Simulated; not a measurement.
Records of electronic-structure calculations.

## Rh(111) / 5.0 Å vacuum / Tc(0001) under bias

The cell holds 23 atoms: 12 Rh and 11 Tc. Cell: a = 2.689 Å, b = 2.689 Å, c = 65.982 Å, α = 90.0°, β = 90.0°, γ = 120.0°. It derives from Rh and Tc. Regions: left lead, 12 atoms (12 Rh); right lead, 11 atoms (11 Tc). Vacuum lies along c.

- method: plane-wave DFT, LDA, PAW files; density and current solved under bias between two reservoirs (Landauer), atoms on ideal sites; PAW set dft+soft_1 (and 1 further level or step)
- program: unnamed code
- settings of one run: cutoff 500 eV, 8×8×1 k-mesh, Fermi-Dirac occupations, smearing width 0.1 eV, left face Rh(111), right face Tc(0001), gap 5 A, plane to plane, PAW set dft+soft 1
- cost: 1 run, 16 min in all on 4 threads of AMD EPYC 9R14 (Zen 4), shared host (the runs of this entry)
- notes: The program’s warnings: xc potential rough in thin density.
- conductance at 0 V: 1.1e14 S/m²
- current density at -0.6 V: -4.98e13 A/m²
- current density at -0.3 V: -2.95e13 A/m²
- current density at 0.3 V: 2.93e13 A/m²
- current density at 0.6 V: 6.04e13 A/m²
- voltage drop at 0.6 V: 0.564 V

The junction passes 6.0e13 A/m² at 0.6 V and has a conductance of 1.1e14 S/m² at 0 V. With 0.087 G0 per surface cell the junction lies between tunnelling and contact.

[Hosts, paths, dates, database ids (printed as entryN), source tags and the programs' standing remarks are cut or masked in the printed files.]
